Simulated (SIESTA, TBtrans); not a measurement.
# Green-function transport: butadienedithiolate between adatoms on two Ag(111) faces, 3 x 3 cell, part 2 of 3

Aim: how much does the transmission of butadienedithiolate between adatoms on two Ag(111) faces, 3 x 3 cell hang on the level of theory, and what does each level cost? The current runs along the third cell vector; the first and last atoms are layers of the leads.

SIESTA 5.4.2 and TBtrans 5.4.2; PBE, numerical atomic orbitals (DZP), PseudoDojo norm-conserving files converted to PSML; other levels are named step by step (the session's first sound run).

So far. Step 2 (One principal layer of the lead): SIESTA lists orbital radii in bohr. The longest on the lead's atoms, 6.90 bohr, is 3.65 Å, so two such orbitals overlap up to 7.30 Å; the nearest atoms of layers two apart are 9.73 Å apart. The projectors of the pseudopotentials let the Hamiltonian reach a little farther than the overlap.

**3. The junction at zero bias, case PBE, DZP**

This step: PBE, numerical atomic orbitals (DZP), PseudoDojo norm-conserving files converted to PSML; periodic run of the junction (SIESTA 5.4.2).

The junction runs as a periodic cell, and its Hamiltonian is saved for the transmission.

DEV.fdf

```
SystemLabel DEV
NumberOfAtoms 84
NumberOfSpecies 4
%block ChemicalSpeciesLabel
  1 47 Ag
  2 16 S
  3 1 H
  4 6 C
%endblock ChemicalSpeciesLabel
LatticeConstant 1.0 Ang
%block LatticeVectors
  8.803479 0.000000 0.000000
  4.401740 7.624037 0.000000
  0.000000 0.000000 31.032501
%endblock LatticeVectors
AtomicCoordinatesFormat Ang
%block AtomicCoordinatesAndAtomicSpecies
  0.000000 0.000000 1.198002 1
  1.467247 2.541346 1.198002 1
  2.934493 5.082691 1.198002 1
  2.934493 0.000000 1.198002 1
  4.401740 2.541346 1.198002 1
  5.868986 5.082691 1.198002 1
  5.868986 0.000000 1.198002 1
  7.336233 2.541346 1.198002 1
  8.803479 5.082691 1.198002 1
  1.467247 0.847115 3.594005 1
  2.934493 3.388461 3.594005 1
  4.401740 5.929806 3.594005 1
  4.401740 0.847115 3.594005 1
  5.868986 3.388461 3.594005 1
  7.336233 5.929806 3.594005 1
  7.336233 0.847115 3.594005 1
  8.803479 3.388461 3.594005 1
  10.270726 5.929806 3.594005 1
  2.934493 1.694230 5.990009 1
  4.401740 4.235576 5.990009 1
  5.868986 6.776922 5.990009 1
  5.868986 1.694230 5.990009 1
  7.336233 4.235576 5.990009 1
  8.803479 6.776922 5.990009 1
  8.803479 1.694230 5.990009 1
  10.270726 4.235576 5.990009 1
  11.737973 6.776922 5.990009 1
  4.401740 2.541346 8.146412 1
  3.121778 1.802332 10.087819 2
  5.119073 2.955508 11.803210 3
  3.290966 1.900014 11.806386 4
  2.500161 1.443427 12.394967 3
  4.331496 2.500785 12.400581 4
  4.471990 2.581902 13.839913 4
  6.303330 3.639253 13.845530 3
  5.512522 3.182669 14.434110 4
  3.684410 2.127182 14.437284 3
  5.681709 3.280351 16.152676 2
  4.401740 2.541346 18.094081 1
  1.467247 0.847115 20.250485 1
  2.934493 3.388461 20.250485 1
  4.401740 5.929806 20.250485 1
  4.401740 0.847115 20.250485 1
  5.868986 3.388461 20.250485 1
  7.336233 5.929806 20.250485 1
  7.336233 0.847115 20.250485 1
  8.803479 3.388461 20.250485 1
  10.270726 5.929806 20.250485 1
  2.934493 1.694230 22.646488 1
  4.401740 4.235576 22.646488 1
  5.868986 6.776922 22.646488 1
  5.868986 1.694230 22.646488 1
  7.336233 4.235576 22.646488 1
  8.803479 6.776922 22.646488 1
  8.803479 1.694230 22.646488 1
  10.270726 4.235576 22.646488 1
  11.737973 6.776922 22.646488 1
  0.000000 0.000000 25.042492 1
  1.467247 2.541346 25.042492 1
  2.934493 5.082691 25.042492 1
  2.934493 0.000000 25.042492 1
  4.401740 2.541346 25.042492 1
  5.868986 5.082691 25.042492 1
  5.868986 0.000000 25.042492 1
  7.336233 2.541346 25.042492 1
  8.803479 5.082691 25.042492 1
  1.467247 0.847115 27.438495 1
  2.934493 3.388461 27.438495 1
  4.401740 5.929806 27.438495 1
  4.401740 0.847115 27.438495 1
  5.868986 3.388461 27.438495 1
  7.336233 5.929806 27.438495 1
  7.336233 0.847115 27.438495 1
  8.803479 3.388461 27.438495 1
  10.270726 5.929806 27.438495 1
  2.934493 1.694230 29.834499 1
  4.401740 4.235576 29.834499 1
  5.868986 6.776922 29.834499 1
  5.868986 1.694230 29.834499 1
  7.336233 4.235576 29.834499 1
  8.803479 6.776922 29.834499 1
  8.803479 1.694230 29.834499 1
  10.270726 4.235576 29.834499 1
  11.737973 6.776922 29.834499 1
%endblock AtomicCoordinatesAndAtomicSpecies
XC.Functional GGA
XC.Authors PBE
PAO.BasisSize DZP
PAO.EnergyShift 0.01 Ry
PAO.SplitNorm 0.15
Mesh.Cutoff 300 Ry
ElectronicTemperature 300 K
Spin non-polarized
MaxSCFIterations 200
SCF.MustConverge true
SCF.DM.Tolerance 0.0001
SCF.H.Tolerance 0.001 eV
SCF.Mixer.Method Pulay
SCF.Mixer.Weight 0.05
SCF.Mixer.History 10
WriteMullikenPop 1
%block kgrid.MonkhorstPack
  4 0 0 0.0
  0 4 0 0.0
  0 0 2 0.0
%endblock kgrid.MonkhorstPack
%block TS.Elecs
  Left
  Right
%endblock TS.Elecs
%block TS.Elec.Left
  HS ELEC.TSHS
  chemical-potential Left
  semi-inf-direction -A3
  electrode-position 1
  bulk false
  Eta 0.0001 eV
  Out-of-core true
  tbt.Out-of-core false
%endblock TS.Elec.Left
%block TS.Elec.Right
  HS ELEC.TSHS
  chemical-potential Right
  semi-inf-direction +A3
  electrode-position end -1
  bulk false
  Eta 0.0001 eV
  Out-of-core true
  tbt.Out-of-core false
%endblock TS.Elec.Right
%block TS.ChemPots
  Left
  Right
%endblock TS.ChemPots
%block TS.ChemPot.Left
  mu V/2
  contour.eq
    begin
      C-Left
      T-Left
    end
%endblock TS.ChemPot.Left
%block TS.Contour.C-Left
  part circle
  from -110.0 eV + V/2 to -10 kT + V/2
  points 40
  method g-legendre
%endblock TS.Contour.C-Left
%block TS.Contour.T-Left
  part tail
  from prev to inf
  points 10
  method g-fermi
%endblock TS.Contour.T-Left
%block TS.ChemPot.Right
  mu -V/2
  contour.eq
    begin
      C-Right
      T-Right
    end
%endblock TS.ChemPot.Right
%block TS.Contour.C-Right
  part circle
  from -110.0 eV - V/2 to -10 kT - V/2
  points 40
  method g-legendre
%endblock TS.Contour.C-Right
%block TS.Contour.T-Right
  part tail
  from prev to inf
  points 10
  method g-fermi
%endblock TS.Contour.T-Right
TS.Elecs.Neglect.Principal true
TS.Contours.Eq.Pole 2.5 eV
%block TS.Contours.nEq
  neq
%endblock TS.Contours.nEq
%block TS.Contour.nEq.neq
  part line
  from -|V|/2 - 5 kT to |V|/2 + 5 kT
  delta 0.02 eV
  method mid-rule
%endblock TS.Contour.nEq.neq
SaveElectrostaticPotential true
DM.UseSaveDM true
SolutionMethod diagon
TS.HS.Save true
```

Command:

```
$ OMP_NUM_THREADS=1 mpirun -n 8 siesta DEV.fdf > dzp.scf0.out
```

What it wrote:

```text
[set-up: chosen lines alone; mixer, timer, moment and ruler lines and repeats of a warning are left out throughout]
                           *  WELCOME TO SIESTA  *
reinit: Reading from file DEV.fdf
reinit: System Label: DEV
Semicore shell(s) with  8 electrons included in the valence for Ag
# WARNING: This information might be incomplete!
siesta: System type = bulk
initatomlists: Number of atoms, orbitals, and projectors:     84  1504  1420
redata: Spin configuration                          = none
redata: Mesh Cutoff                                 =   300.0000 Ry
redata: Max. number of SCF Iter                     =      200
Total number of electrons:  1438.000000
siesta: k-grid: Number of k-points = 23
Attempting to read DM from file... Failed...
InitMesh: MESH = 80 x 80 x 324 = 2073600
InitMesh: Mesh cutoff (required, used) =   300.000   301.272 Ry
[...]
iscf     Eharris(eV)        E_KS(eV)     FreeEng(eV)     dDmax    Ef(eV) dHmax(eV)
   scf:    1  -310969.492560  -312591.169940  -312591.240370  1.903176 -0.646550 82.171304
   scf:    2  -310627.241368  -312463.547522  -312463.641355  0.801996 -1.729602 85.838081
   scf:    3  -312941.024241  -313136.182532  -313136.318789  0.627704 -1.612030 25.960323
   scf:    4  -313342.620778  -313247.042315  -313247.134540  0.244327 -2.141204 15.572714
   scf:    5  -312807.938064  -313183.340432  -313183.396709  1.254751 -3.023281 49.547927
   scf:    6  -313279.884492  -313233.596261  -313233.646720  0.217952 -2.996714 42.139943
   scf:    7  -313419.186917  -313354.536453  -313354.620502  0.670087 -3.067748 16.171882
   scf:    8  -313337.226124  -313346.523579  -313346.607019  0.110383 -3.095881 19.008539
   scf:    9  -313355.605010  -313351.398488  -313351.476824  0.050896 -3.100833 17.303969
   scf:   10  -313376.765469  -313366.069306  -313366.151985  0.205371 -2.981529  9.684270
   scf:   11  -313369.530096  -313367.872843  -313367.956291  0.019194 -2.945539  8.312168
   scf:   12  -313366.016042  -313371.845865  -313371.938031  0.319569 -2.893754  4.246686
   scf:   13  -313366.139084  -313369.372522  -313369.459526  0.086549 -2.873240  7.622920
   scf:   14  -313360.374558  -313370.477774  -313370.565800  0.334968 -2.918623  5.465273
   scf:   15  -313354.278707  -313368.668600  -313368.753992  0.364236 -2.872686  8.006056
   scf:   16  -313370.247219  -313369.479249  -313369.564944  0.015764 -2.883912  7.136181
   scf:   17  -313371.975933  -313370.807867  -313370.894973  0.036109 -2.897384  5.507835
   scf:   18  -313367.986965  -313372.060556  -313372.153497  0.240132 -2.912679  3.454850
   scf:   19  -313373.117158  -313372.803885  -313372.899502  0.067029 -2.909957  0.906003
   scf:   20  -313371.980369  -313372.468331  -313372.562670  0.042157 -2.911987  2.386059
   scf:   21  -313365.085222  -313370.843680  -313370.930749  0.212269 -2.899577  5.466233
   scf:   22  -313373.386137  -313372.368098  -313372.460388  0.073308 -2.909525  2.701073
   scf:   23  -313373.023945  -313372.787030  -313372.881679  0.045232 -2.911538  1.059010
   scf:   24  -313372.864550  -313372.861974  -313372.957237  0.028742 -2.912722  0.030278
   scf:   25  -313372.568450  -313372.763288  -313372.857675  0.032232 -2.916359  1.189363
   scf:   26  -313372.865193  -313372.862380  -313372.957558  0.033313 -2.917412  0.014278
   scf:   27  -313372.826943  -313372.850749  -313372.945949  0.012044 -2.917929  0.410536
   scf:   28  -313372.708612  -313372.824823  -313372.919583  0.031863 -2.917616  0.741619
   scf:   29  -313372.865557  -313372.847821  -313372.942750  0.007882 -2.918404  0.463692
   scf:   30  -313372.825497  -313372.856362  -313372.951494  0.021220 -2.919754  0.297704
   scf:   31  -313372.861108  -313372.862452  -313372.957531  0.009130 -2.919591  0.033706
   scf:   32  -313372.861951  -313372.862394  -313372.957485  0.002093 -2.919915  0.043210
   scf:   33  -313372.862528  -313372.862526  -313372.957607  0.001219 -2.919823  0.001754
   scf:   34  -313372.862524  -313372.862525  -313372.957607  0.000047 -2.919842  0.001294
   scf:   35  -313372.862527  -313372.862526  -313372.957607  0.000032 -2.919867  0.000508
SCF Convergence by DM+H criterion
max |DM_out - DM_in|         :     0.0000322517
max |H_out - H_in|      (eV) :     0.0005076199
SCF cycle converged after 35 iterations
[...]
siesta: E_KS(eV) =          -313372.8625
[...]
Max    2.882901    constrained
[...]
[... cut ...]
[...]
siesta: Final energy (eV):
siesta:  Band Struct. =  -45929.801323
siesta:       Kinetic =  107395.219264
siesta:       Hartree =  907678.456841
siesta:         Edftu =       0.000000
siesta:       Eso     =       0.000000
siesta:    Ext. field =       0.000000
siesta:         Exch. =  -44469.245224
siesta:         Corr. =   -2581.946187
siesta:     Bulk bias =       0.000000
siesta:   Exch.-corr. =  -47051.191412
siesta:  Ion-electron =-1929210.252912
siesta:       Ion-ion =  647814.905693
siesta:       Ekinion =       0.000000
siesta: D3 dispersion =       0.000000
siesta:         Total = -313372.862526
siesta:         Fermi =      -2.919867
[...]
WARNING: BASIS_ENTHALPY and BASIS_HARRIS_ENTHALPY files are deprecated. They will be removed in future releases.
[...]
dhscf: Vacuum level (max, mean) =    1.544608    1.336739 eV
[...]
Job completed
Job completed
```

Elapsed: 30 min, on 8 MPI ranks of Intel Xeon at 2.70GHz, shared host; peak memory 2.6 GiB.

This step gave:

| Item | Value |
| --- | --- |
| free energy | -313372.9576 eV |
| Fermi energy | -2.920 eV |
| orbitals | 1504 |

This run is periodic; the leads' self-energies come in only at the next step. The largest force on an atom between the electrode layers is 3.6 eV/Å, so this geometry lies far from its minimum at this level.

**4. T(E) at 0 V, case PBE, DZP**

This step: PBE, numerical atomic orbitals (DZP), PseudoDojo norm-conserving files converted to PSML; Hamiltonian of the periodic cell between leads' self-energies (TBtrans 5.4.2).

With the Hamiltonian fixed, the transmission follows on an energy grid along the real axis; no further self-consistency is needed.

TBT.fdf

```
TS.Voltage 0 eV
TBT.HS DEV.TSHS
%block TBT.k
  4 0 0 0.0
  0 4 0 0.0
  0 0 1 0.0
%endblock TBT.k
%block TBT.Contour.line
  from -1.02 eV to 1.02 eV
  delta 0.04 eV
  method mid-rule
%endblock TBT.Contour.line
TBT.T.Bulk true
TBT.DOS.Gf true
TBT.T.Eig 3
TBT.Elecs.Eta 0.0001 eV
%include DEV.fdf
```

Command:

```
$ OMP_NUM_THREADS=1 mpirun -n 8 tbtrans TBT.fdf > dzp.tbt0.out
```

What it wrote:

```text
[set-up: chosen lines alone; mixer, timer, moment and ruler lines and repeats of a warning are left out throughout]
                           *  WELCOME TO TBtrans  *
reinit: Reading from file TBT.fdf
reinit: System Label: DEV
tbt: Number of transport k-points = 10
tbt: Electronic temperature (reference)             =  300.0000 K
tbt: No applied bias
tbt:           >> Electrodes <<
tbt: >> Left
tbt:   Chemical shift                               =    0.000000 eV
tbt:   Electronic temperature                       =  300.000000 K
tbt:   Electrode self-energy imaginary Eta          =  0.1000E-03 eV
tbt: >> Right
tbt:   Chemical shift                               =    0.000000 eV
tbt:   Electronic temperature                       =  300.000000 K
tbt:   Electrode self-energy imaginary Eta          =  0.1000E-03 eV
ts:              >> TBtrans contour <<
 Left principal cell is perfect!
 Right principal cell is perfect!
Region (30): [A]-device
  [ 28 -- 57 ]
  [ 1 -- 27 ]
  [ 28 -- 33 ]
  [ 58 -- 84 ]
  [ 39 -- 57 ]
Region (3): [TRI] device region
tbt: [memory] sum of electrode and sparse: 59.195 MB
tbt: Estimated file size of DEV.TBT.nc: 2.952 MB
[...]
Currents (ensure entire Fermi function window):
Left -> Right, V [V] / I [A]:  0.00000     V /  0.00000     A
Left -> Right, V [V] / P [W]:  0.00000     V /  0.00000     W
```

Run time: 12 min. Hardware: 8 MPI ranks; peak memory 1.4 GiB.

Numbers from this step:

```
transmission at the Fermi level : 0.9724
open channels of the lead       : 7.685
conductance                     : 0.6379 G₀
```

One spin. Transmission against energy, zero at the Fermi level:

```
energy (eV)  transmission
     -1.000        0.0868
     -0.920        0.0240
     -0.800       0.00911
     -0.720       0.00746
     -0.600       0.00760
     -0.520       0.00887
     -0.440        0.0117
     -0.320        0.0217
     -0.240        0.0379
     -0.160        0.0820
     -0.040         0.608
      0.000         0.972
      0.040         0.567
      0.160        0.0807
      0.240        0.0392
      0.320        0.0283
      0.440        0.0135
      0.520        0.0101
      0.600       0.00816
      0.720       0.00655
      0.800       0.00596
      0.920       0.00554
      1.000       0.00558
```

At the mean Fermi level; k in fractions of b1, b2. Transmission by k:

```
   k1         k2  weight       t
-0.25  -7.67e-18   0.125  0.9986
    0          0  0.0625  0.9674
  0.5   1.53e-17  0.0625  0.9053
-0.25       0.25   0.125  0.9182
    0       0.25   0.125  0.9986
 0.25       0.25   0.125  0.9773
  0.5       0.25   0.125  0.9996
-0.25        0.5   0.125  0.9996
    0        0.5  0.0625  0.9053
  0.5        0.5  0.0625  0.9961
```

One spin. Open channels of the lead against energy, zero at the Fermi level:

energy (eV), open channels of the lead and a bar from the least value:
```
   -1.000       5.69 
   -0.920       5.69 
   -0.800       5.69 
   -0.720       5.69 
   -0.600       5.69 
   -0.520       6.06 ######
   -0.440       6.81 #################
   -0.320       7.56 ############################
   -0.240       7.68 ##############################
   -0.160       7.68 ##############################
   -0.040       7.69 ##############################
    0.000       7.69 ##############################
    0.040       7.69 ##############################
    0.160       7.69 ##############################
    0.240       7.69 ##############################
    0.320       7.31 ########################
    0.440       7.31 ########################
    0.520       7.31 ########################
    0.600       7.31 ########################
    0.720       7.31 ########################
    0.800       7.31 ########################
    0.920       7.31 ########################
    1.000       7.31 ########################
```

The eigenchannel transmission by energy, zero at the Fermi level:

```
energy (eV)  channel 1  channel 2  channel 3
     -1.000     0.0780    0.00877     1.5e-7
     -0.920     0.0167    0.00726     3.2e-7
     -0.800    0.00651    0.00259     9.9e-7
     -0.720    0.00651     9.5e-4     2.0e-6
     -0.600    0.00732     2.7e-4     5.4e-6
     -0.520    0.00872     1.4e-4     9.6e-6
     -0.440     0.0116     8.6e-5     1.5e-5
     -0.320     0.0216     5.4e-5     2.3e-5
     -0.240     0.0378     4.9e-5     2.7e-5
     -0.160     0.0819     7.2e-5     2.7e-5
     -0.040      0.608     4.4e-5     2.7e-5
      0.000      0.972     4.4e-5     2.6e-5
      0.040      0.567     4.6e-5     2.6e-5
      0.160     0.0807     5.5e-5     2.6e-5
      0.240     0.0391     7.3e-5     2.6e-5
      0.320     0.0281     1.2e-4     2.4e-5
      0.440     0.0135     4.1e-5     1.8e-5
      0.520     0.0100     4.2e-5     1.8e-5
      0.600    0.00809     4.6e-5     1.8e-5
      0.720    0.00648     5.2e-5     1.9e-5
      0.800    0.00588     5.7e-5     1.9e-5
      0.920    0.00545     6.8e-5     2.0e-5
      1.000    0.00548     8.0e-5     2.1e-5
```

The conductance is 0.638 G0. That is a thermal mean; T at the Fermi level itself gives 0.972 G0, and T(E) is not smooth near it. At the Fermi level one eigenchannel carries it, with T = 0.97 (means over the transverse mesh). By hand: With G0 = 2e²/h = 77.48 µS, G = 0.638 × 77.48 µS = 49.4 µS, a resistance of 20.2 kΩ a cell.

[end of part 2 of 3]

[Logs are printed without paths, hosts, clocks, repeated set-up lines and the standing remarks that a program may print on its own settings, such as how far it seeks lower states.]

[Hosts, paths, dates, database ids (printed as entryN), source tags and the programs' standing remarks are cut or masked in the printed files.]

[The hand estimate by Mott's formula is printed only where it lies within 25 % of the full integral.]
